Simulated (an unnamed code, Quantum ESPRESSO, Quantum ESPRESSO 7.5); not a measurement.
## 1T-CdBr2, layer by layer

What does each added layer of 1T-CdBr2 bring in screening, and what does it do to the gap?

Main program and level: Quantum ESPRESSO 7.5; plane-wave DFT, PBE, GBRV ultrasoft pseudopotentials (geometry by the unnamed code with PAW datasets; geometry under PBE and PBE-D3(BJ)).

## (1) The starting structure

The cell holds 3 atoms: 2 Br and 1 Cd. Its edges and angles: a = 4.070 Å, b = 4.070 Å, c = 19.169 Å, α = 90.0°, β = 90.0°, γ = 120.0°. It derives from CdBr2. Vacuum lies along c.

## (2) Geometry from the unnamed code, 1 layer

A relaxation in the unnamed code fixes the structure of this slab for the runs on it.

Contents of input.yaml:

```yaml
crystal:
  lattice:
    - [4.07, 0.0, 0.0]
    - [-2.035, 3.5247233934, 0.0]
    - [0.0, 0.0, 19.1689727215]
  atoms:
    - { symbol: Br, position: [0.6666666667, 0.3333333333, 0.4434249098] }
    - { symbol: Cd, position: [0.0, 0.0, 0.5] }
    - { symbol: Br, position: [0.3333333333, 0.6666666667, 0.5565750902] }
kpoints:
  mp_grid: { grid: [6, 6, 1] }
hamiltonian:
  xc: pbe
scf:
  occupations: { method: fermi_dirac, width: 0.05 }
  convergence: { dr2_threshold: 1.0e-08 }
efield:
  axis: 3
  dipole_correction: true
  ramp_position: 0.97
  ramp_width: 0.04
relax:
  f_tol: 0.01
  cell: { fix: [c, alpha, beta] }
output:
  write_potential: true
  write_density: true
  volumetric_format: npy
```

Run with:

```sh
> dft run input.yaml --threads 4 --pin off --max-ram 8192MiB --backend cpu --events-out ev --progress --plain --runs-dir out
```

Numbers of over 12 decimals in the logs are rounded to 6 here.

Log:

```text
Warning: relax.cell: scf.convergence.dr2_threshold = 1e-8 eV is looser than the 3e-10 eV advised for a relaxation that steers and ends on the stress (1e-10 eV for each atom of the cell: 3). What an SCF threshold leaves in a stress goes as its square root, and in the free energy as the threshold itself, and one threshold admits the most on a small cell: [figures from the program's tests cut] Set scf.convergence.dr2_threshold to 3e-10 eV or tighter. The threshold is an SCF's pass mark: one that does not reach it within its budget of iterations ends unconverged, or closes short of it on a stop that the run arms, and scf.convergence.dr2_threshold's page says what that costs each kind of run
Engine: dft, aarch64-unknown-linux-gnu
Pseudopotentials: kind: paw
Pseudopotential: Br, paw, valence charge 7, recommended cutoff 420 eV (normal), Br.paw
Pseudopotential: Cd, paw, valence charge 20, recommended cutoff 420 eV (normal), Cd.paw
Functional definition: PBE
  parameter kappa = 0.804
  parameter beta = 0.066725
  exchange = pbe_x(kappa = kappa, mu = beta*pi^2/3)
  correlation = pbe_c(beta = beta)
Crystal: 3 atoms, lattice volume = 274.991 Å³
Basis set: ecut = 420 eV, 5381 PW (Γ), exchange–correlation on 60×60×270 points (8 copies of the dense FFT grid, shifted against one another)
Bands: 21, of which v1, the nominal top of the filled ones, is band 17 counted from 1 (16 counted from 0)
Symmetry: 6 space group operations
k-points: 7 of 36 (time reversal used)
Non-local potential: Br, projectors of the file, l = 0: 2, l = 1: 2, l = 2: 2
Non-local potential: Cd, projectors of the file, l = 0: 3, l = 1: 2, l = 2: 2, l = 3: 1
PAW form: soft (Blöchl's): semilocal exchange-correlation on the pseudo side does not see the compensation charge
PAW one-centre angular grid: Br, 110 points (default); XC on 64 Gauss nodes
PAW one-centre angular grid: Cd, 590 points (default); XC on 64 Gauss nodes
Initial density: superposition of atomic densities (neutral atoms: chi_scale 0, normalization atom), corrected by the library's trained network
Initial wavefunctions: pseudopotential atomic-orbital guess
Functional: x = pbe(κ = 0.804, μ = 0.219515), c = pbe(β = 0.066725)
SCF iter   1: F=—  HF=-13822.026550 eV  |F-HF|=—  |Δ(HF+E_count)|=         —  Δρ=5.36e-4  dr2=4.23e-4  ethr=1.77e-3  p=-0.000 e·Å  D=-6.36e-6 V/Å  ΔV_dip=0.00 eV  dr2_dipole=1.21e-8  V_vac-E_F(+/−)=5.03/5.03 eV  ⟨swp⟩=11.3  Hψ=967  notcnv=0
efield: sawtooth ramp at fractional position 0.9700 (set: `efield.ramp_position`, or a place that a band, a saddle search or an elastic batch's reference lends), width 0.0400; the density the first Hamiltonian is built on has a dipole p = -0.000 e·Å; the dipole correction subtracts the counter field D = -6.36e-6 V/Å, which shifts the + side's vacuum level by +0.00 eV against the − side's; the planar-averaged density in the ramp window peaks in size at 1.3e-6 e/Å³
preconditioner: auto → Resta (q_TF=auto, 1.926 Å⁻¹)  ε∞=1.8  [insulator: Δε(μ)=3.313 eV  Ē_g=12.422 eV  σ=0.050 eV  W_gap=1.00  n_scr=40 (ndim 8)  ℏωp=11.4 eV  f_vac=0.707  D(μ)=0.00/eV (n_scr^D=0)  ε∞_Penn≈1.8  vacuum switching on, ρ_ref=1.1e-2 e/Å³]
SCF iter   2: F=—  HF=-13822.029625 eV  |F-HF|=—  |Δ(HF+E_count)|=   3.08e-3  Δρ=3.18e-4  dr2=2.49e-4  ethr=1.24e-6  p=-0.000 e·Å  D=-4.15e-5 V/Å  ΔV_dip=0.00 eV  dr2_dipole=2.32e-8  V_vac-E_F(+/−)=5.03/5.03 eV  ⟨swp⟩=3.6  Hψ=453  notcnv=0
SCF iter   3: F=—  HF=-13822.029866 eV  |F-HF|=—  |Δ(HF+E_count)|=   2.41e-4  Δρ=9.86e-5  dr2=1.77e-5  ethr=7.33e-7  p=0.000 e·Å  D=2.51e-5 V/Å  ΔV_dip=-0.00 eV  dr2_dipole=1.39e-8  V_vac-E_F(+/−)=5.03/5.03 eV  ⟨swp⟩=3.3  Hψ=273  notcnv=0
SCF iter   4: F=—  HF=-13822.029910 eV  |F-HF|=—  |Δ(HF+E_count)|=   4.44e-5  Δρ=3.98e-5  dr2=3.22e-6  ethr=5.21e-8  p=-0.000 e·Å  D=-3.34e-5 V/Å  ΔV_dip=0.00 eV  dr2_dipole=1.92e-8  V_vac-E_F(+/−)=5.04/5.04 eV  ⟨swp⟩=3.0  Hψ=306  notcnv=0
SCF iter   5: F=—  HF=-13822.029940 eV  |F-HF|=—  |Δ(HF+E_count)|=   2.95e-5  Δρ=1.44e-5  dr2=6.27e-7  ethr=9.47e-9  p=0.000 e·Å  D=3.70e-5 V/Å  ΔV_dip=-0.00 eV  dr2_dipole=2.31e-8  V_vac-E_F(+/−)=5.04/5.04 eV  ⟨swp⟩=2.0  Hψ=226  notcnv=0
SCF iter   6: F=—  HF=-13822.029940 eV  |F-HF|=—  |Δ(HF+E_count)|=   1.93e-7  Δρ=8.81e-6  dr2=3.04e-7  ethr=1.84e-9  p=-0.000 e·Å  D=-1.03e-5 V/Å  ΔV_dip=0.00 eV  dr2_dipole=2.21e-9  V_vac-E_F(+/−)=5.04/5.04 eV  ⟨swp⟩=2.4  Hψ=205  notcnv=0
SCF iter   7: F=—  HF=-13822.029940 eV  |F-HF|=—  |Δ(HF+E_count)|=   6.02e-8  Δρ=4.69e-6  dr2=8.87e-8  ethr=8.93e-10  p=0.000 e·Å  D=9.39e-6 V/Å  ΔV_dip=-0.00 eV  dr2_dipole=1.44e-9  V_vac-E_F(+/−)=5.04/5.04 eV  ⟨swp⟩=2.0  Hψ=181  notcnv=0
SCF iter   8: F=-13822.029940 eV  HF=-13822.029940 eV  |F-HF|=5.38e-9  |Δ(HF+E_count)|=   2.19e-8  Δρ=1.67e-6  dr2=8.56e-9  ethr=2.94e-11  p=-0.000 e·Å  D=-3.11e-7 V/Å  ΔV_dip=0.00 eV  dr2_dipole=3.61e-12  V_vac-E_F(+/−)=5.04/5.04 eV  ⟨swp⟩=8.4  Hψ=1125  notcnv=0
SCF 1 converged in 8 iterations: F = -13822.029940 eV  dr2 = 8.56e-9
  greatest PAW one-centre occupation: 1.000 electrons in one spin orbital (limit 2), on the Cd atom at site 1 (counted from 0), in its partial waves of l = 0
relax step   1: F+E_penalty+E_count = -13822.02994006 eV  Δ(F+E_penalty+E_count) = +0.000e0 eV  max|allowed force component| = 3.285e0 eV/Å  Δτ_max = 0.0000 Å  P = +4.879 GPa  Ω = 274.991 Å³  fix = [c, alpha, beta]  reactions: c +4.151 GPa  (8 SCF iters, accepted)
Crystal: 3 atoms, lattice volume = 281.099 Å³
Basis set: ecut = 420 eV, 5429 PW (Γ), exchange–correlation on 60×60×270 points (8 copies of the dense FFT grid, shifted against one another)
Initial density: handed on by an earlier stage of this run
Initial wavefunctions: those handed on with the density
iter 1 solved again at ethr=6.67e-5 eV; its pass at ethr=3.10e-3 eV (dr2=2.27e-2 eV) is discarded
SCF iter   1: F=—  HF=-13823.088043 eV  |F-HF|=—  |Δ(HF+E_count)|=         —  Δρ=2.97e-3  dr2=2.25e-2  ethr=6.67e-5  p=-0.000 e·Å  D=-3.21e-7 V/Å  ΔV_dip=0.00 eV  dr2_dipole=3.37e-12  V_vac-E_F(+/−)=5.30/5.30 eV  ⟨swp⟩=2.0  Hψ=1047  notcnv=0
efield: sawtooth ramp at fractional position 0.9700 (set: `efield.ramp_position`, or a place that a band, a saddle search or an elastic batch's reference lends), width 0.0400; the density the first Hamiltonian is built on has a dipole p = -0.000 e·Å; the dipole correction subtracts the counter field D = -3.21e-7 V/Å, which shifts the + side's vacuum level by +0.00 eV against the − side's; the planar-averaged density in the ramp window peaks in size at 6.7e-8 e/Å³
[...]
SCF iter   6: F=—  HF=-13823.432546 eV  |F-HF|=—  |Δ(HF+E_count)|=   1.82e-5  Δρ=5.94e-6  dr2=7.38e-8  ethr=7.50e-9  p=0.000 e·Å  D=1.21e-6 V/Å  ΔV_dip=-0.00 eV  dr2_dipole=1.24e-11  V_vac-E_F(+/−)=5.58/5.58 eV  ⟨swp⟩=2.7  Hψ=290  notcnv=0
SCF iter   7: F=-13823.432546 eV  HF=-13823.432546 eV  |F-HF|=8.24e-9  |Δ(HF+E_count)|=   9.19e-8  Δρ=1.55e-6  dr2=5.59e-9  ethr=2.94e-11  p=-0.000 e·Å  D=-4.24e-7 V/Å  ΔV_dip=0.00 eV  dr2_dipole=1.66e-11  V_vac-E_F(+/−)=5.58/5.58 eV  ⟨swp⟩=10.0  Hψ=1046  notcnv=0
SCF 3 converged in 7 iterations: F = -13823.432546 eV  dr2 = 5.59e-9
relax step   3: F+E_penalty+E_count = -13823.43254564 eV  Δ(F+E_penalty+E_count) = -3.492e-1 eV  max|allowed force component| = 4.182e-1 eV/Å  Δτ_max = 0.1928 Å  P = +0.486 GPa  Ω = 278.111 Å³  energy of the carried Pulay correction = -1.902e-4 eV  fix = [c, alpha, beta]  reactions: c +0.711 GPa  (7 SCF iters, accepted)
[...]
relax step   4: F+E_penalty+E_count = -13823.45700439 eV  Δ(F+E_penalty+E_count) = -2.446e-2 eV  max|allowed force component| = 2.182e-1 eV/Å  Δτ_max = 0.1356 Å  P = -0.317 GPa  Ω = 275.075 Å³  energy of the carried Pulay correction = -5.207e-6 eV  fix = [c, alpha, beta]  reactions: c -0.408 GPa  (7 SCF iters, accepted)
[...]
relax step   5: F+E_penalty+E_count = -13823.46682481 eV  Δ(F+E_penalty+E_count) = -9.820e-3 eV  max|allowed force component| = 1.364e-2 eV/Å  Δτ_max = 0.0435 Å  P = -0.046 GPa  Ω = 275.395 Å³  energy of the carried Pulay correction = -2.484e-5 eV  fix = [c, alpha, beta]  reactions: c -0.024 GPa  (6 SCF iters, accepted)
[...]
relax step   6: F+E_penalty+E_count = -13823.46700665 eV  Δ(F+E_penalty+E_count) = -1.818e-4 eV  max|allowed force component| = 2.438e-4 eV/Å  Δτ_max = 0.0008 Å  P = -0.015 GPa  Ω = 274.843 Å³  energy of the carried Pulay correction = +9.093e-6 eV  fix = [c, alpha, beta]  reactions: c +0.002 GPa  (4 SCF iters, accepted)
Initial wavefunctions: pseudopotential atomic-orbital guess (no wavefunctions were taken with the density)
iter 1 solved again at ethr=2.55e-6 eV; its pass at ethr=3.10e-3 eV (dr2=8.67e-4 eV) is discarded
SCF iter   1: F=—  HF=-13823.466937 eV  |F-HF|=—  |Δ(HF+E_count)|=         —  Δρ=1.76e-6  dr2=4.80e-9  ethr=2.55e-6  p=-0.000 e·Å  D=-1.21e-6 V/Å  ΔV_dip=0.00 eV  dr2_dipole=2.28e-11  V_vac-E_F(+/−)=5.64/5.64 eV  ⟨swp⟩=3.7  Hψ=1359  notcnv=0
efield: sawtooth ramp at fractional position 0.9700 (set: `efield.ramp_position`, or a place that a band, a saddle search or an elastic batch's reference lends), width 0.0400; the density the first Hamiltonian is built on has a dipole p = -0.000 e·Å; the dipole correction subtracts the counter field D = -1.21e-6 V/Å, which shifts the + side's vacuum level by +0.00 eV against the − side's; the planar-averaged density in the ramp window peaks in size at 7.4e-8 e/Å³
eigensolver tolerance schedule: the retry pair's looser diagonalisation over-reported the residual by 180372.96 of it (diagonalisation noise at an unbounded share of the residual, at the tolerance the schedule requests for it); recorded, not acted on — ethr = c·dr2/N_el stays at c = 1.0e-1
SCF iter   2: F=—  HF=-13823.467003 eV  |F-HF|=—  |Δ(HF+E_count)|=   6.59e-5  Δρ=1.35e-6  dr2=4.12e-9  ethr=1.41e-11  p=0.000 e·Å  D=3.10e-7 V/Å  ΔV_dip=-0.00 eV  dr2_dipole=5.16e-13  V_vac-E_F(+/−)=5.64/5.64 eV  ⟨swp⟩=17.1  Hψ=1489  notcnv=0
SCF iter   3: F=-13823.467003 eV  HF=-13823.467003 eV  |F-HF|=3.06e-10  |Δ(HF+E_count)|=  6.53e-10  Δρ=5.85e-7  dr2=7.76e-10  ethr=1.21e-11  p=0.000 e·Å  D=1.18e-7 V/Å  ΔV_dip=-0.00 eV  dr2_dipole=1.76e-15  V_vac-E_F(+/−)=5.64/5.64 eV  ⟨swp⟩=6.7  Hψ=892  notcnv=0
SCF 7 converged in 3 iterations: F = -13823.467003 eV  dr2 = 7.76e-10
relax step   7: F+E_penalty+E_count = -13823.46700283 eV  Δ(F+E_penalty+E_count) = +3.822e-6 eV  max|allowed force component| = 2.299e-4 eV/Å  Δτ_max = 0.0000 Å  P = -0.016 GPa  Ω = 274.843 Å³  fix = [c, alpha, beta]  reactions: c +0.000 GPa  stress off target by 2.40e-2 GPa on what of the cell is left free  SCF on the basis re-selected at this cell (its energy is not comparable with the rows above)  (3 SCF iters)
basis re-selected at this cell: Δ(F+E_penalty+E_count) = +3.822e-6 eV, ΔP = -0.001 GPa vs the last step (what re-selecting the basis moved, of the pressure what is left beyond the Pulay correction that the steps carried, after the strain that the cell walked since its last selection, with what the two solves' SCF thresholds leave and, on support functions, any second-order correction that the steps lacked; it is no m [...]
WARN: The output density's exchange-correlation potential varies sharply where the density is thin. Do not read a vacuum level from v_tot or v_xc, or from such a field of the output density. On a cell that repeats whose density bears no net charge and no dipole along the vacuum's axis use v_es (v_loc + v_h of the components); under efield.dipole_correction with no amplitude use v_es + v_field, which holds any externa [...]
SCF converged after 3 iterations
Free energy (F): -13823.467003 eV
Harris-Foulkes:  -13823.467003 eV  (|F-HF|=3.06e-10)
Internal energy: -13823.467003 eV  (E = F + TS)
E sigma→0 (E₀):  -13823.467003 eV
Fermi energy:    -2.049487 eV
Dipole field:    D = 0.000000 V/Å  (p = 0.000000 e·Å, saw-weighted, corrected)
Work function:   Φ+ = 5.6361 eV   Φ− = 5.6361 eV
Levels:          The Fermi level and band energies are counted from a zero that moves with the ramp; work functions are not
--- Per-component energies (eV) ---
  E_band       = -831.559246
  E_kinetic    = 769.743571
  E_local      = -19047.135963  (includes V_loc(G=0)·N_el)
  E_nonlocal   = 175.546702
  E_hartree    = 9131.361956
  E_xc         = -703.857411
  E_vxc        = -426.299839  (∫ρ·V_xc dr)
  E_paw        = -8578.369753  (= ΣΔE_a)
  E_vpaw       = -566.138824  (= ΣTr[D̂ρ^β])
  E_aug_tail   = 0.000014  (compensation charges beyond the density's cutoff)
  E_efield     = 0.000000  (sawtooth field / dipole correction)
  E_vefield    = -0.000001  (∫n·V_field dr)
  E_ewald      = 4429.243881
  E_smearing   = -0.000000  (= −TS)
  E_closure    = -0.000000  (closes the sum)
  Σ components = -13823.467003   (vs F -13823.467003, Δ=0.00e0)
--- Forces (eV/Å), atoms counted from 1 ---
  atom   1  Br    -0.00000000     0.00000000    -0.00022983
  atom   2  Cd    -0.00000000    -0.00000000     0.00000144
  atom   3  Br     0.00000000    -0.00000000     0.00022846
  max |Σ_I F_I| component: 6.22e-8 eV/Å
--- Stress (GPa, compression-positive) ---
       -0.024011       0.000000      -0.000000
        0.000000      -0.024011       0.000000
       -0.000000       0.000000       0.000312
  P = ⅓ Tr σ = -0.0159 GPa (-0.159 kbar)
--- Band table (eV; the first three rows and the last of 7) ---
  k-point 0: bands = [... 13 lower, -4.0935, -4.0935, -3.7242, -3.7242, -0.4898, 1.6489, 3.2754, 3.3104]
  k-point 1: bands = [... 13 lower, -4.3394, -4.2642, -4.1858, -3.7327, 0.1257, 2.4045, 3.2177, 3.5755]
  k-point 2: bands = [... 13 lower, -4.8378, -4.7625, -4.0102, -3.7829, 0.3071, 2.4741, 4.1718, 4.2923]
  k-point 6: bands = [... 13 lower, -5.7006, -5.3605, -4.0489, -4.0489, 0.6382, 3.8478, 3.8478, 5.2265]
--- Relaxed structure (6 steps of the walk, 6 accepted, 1 SCFs on fresh bases) ---
  F+E_penalty+E_count = -13823.46700283 eV   max|allowed force component| = 2.299e-4 eV/Å   (the final SCF, on the basis selected at the relaxed cell)
  cell:  # Å, volume = 274.8432 Å³
    - [4.068907, 0, 0]
    - [-2.034454, 3.523777, 0]
    - [0, 0, 19.1689727215]
  atoms:
    - { symbol: Br, position: [0.666667, 0.333333, 0.418432] }
    - { symbol: Cd, position: [0, 0, 0.500000] }
    - { symbol: Br, position: [0.333333, 0.666667, 0.581568] }
```

Run time: 7 s. Hardware: 4 threads of Arm Neoverse V1, shared host; peak memory 0.61 GiB; 25 s of CPU time.

The steps of the relaxation:

| step | energy less that of the first step (eV) | largest force component (eV/Å) | pressure (GPa) | volume (Å³) |
| --- | --- | --- | --- | --- |
| 1 | 0.0000 | 3.2847 | 4.88 | 274.99 |
| 2 | -1.0534 | 1.5288 | 1.98 | 281.10 |
| 3 | -1.4026 | 0.4182 | 0.49 | 278.11 |
| 4 | -1.4271 | 0.2182 | -0.32 | 275.08 |
| 5 | -1.4369 | 0.0136 | -0.05 | 275.39 |
| 6 | -1.4371 | 0.0002 | -0.01 | 274.84 |
| 7* | -1.4371 | 0.0002 | -0.02 | 274.84 |

Relaxation steps marked * repeat the geometry before them on a plane-wave basis chosen anew for their cell, so energy and pressure can jump there.

Forces are held to the 6 operations that the run works with; a distortion that breaks them can't arise in this run.

| cell as run | before | after | change |
| --- | --- | --- | --- |
| a (Å) | 4.070 | 4.069 | -0.0 % |
| b (Å) | 4.070 | 4.069 | -0.0 % |

The atoms that moved most (Å, along periodic axes as changes of fractional coordinates times the final cell, across vacuum about the mean position):

| atom | dx | dy | dz | length |
| --- | --- | --- | --- | --- |
| Br3 | 0.000 | 0.000 | 0.479 | 0.479 |
| Br1 | 0.000 | 0.000 | -0.479 | 0.479 |

The relaxed structure:

```xyz
3
Lattice="4.0689 0.0000 0.0000 -2.0345 3.5238 0.0000 0.0000 0.0000 19.1690" Properties=species:S:1:pos:R:3
Br    2.0345    1.1746    8.0209
Cd    0.0000    0.0000    9.5845
Br    0.0000    2.3492   11.1481
```

This step gave:

- free energy: -13823.4670 eV
- Fermi energy: -2.049 eV
- gap by band count: 3.234 eV
- symmetry operations: 6
- dipole along the normal: 2.52e-7 e·Å
- vacuum level at the upper face over a Fermi level inside the gap: 5.636 eV
- vacuum level at the lower face over a Fermi level inside the gap: 5.636 eV

(Part 1 of 7 ends here.)

[Logs are printed without paths, hosts, clocks, repeated set-up lines and the standing remarks that a program may print on its own settings, such as how far it seeks lower states.]

[Hosts, paths, dates, database ids (printed as entryN), source tags and the programs' standing remarks are cut or masked in the printed files.]

[Maps of the electrostatic potential energy from the unnamed code leave out the sawtooth potential of an applied field or a dipole correction, so their vacuum need not be flat; planar profiles and work functions include it.]
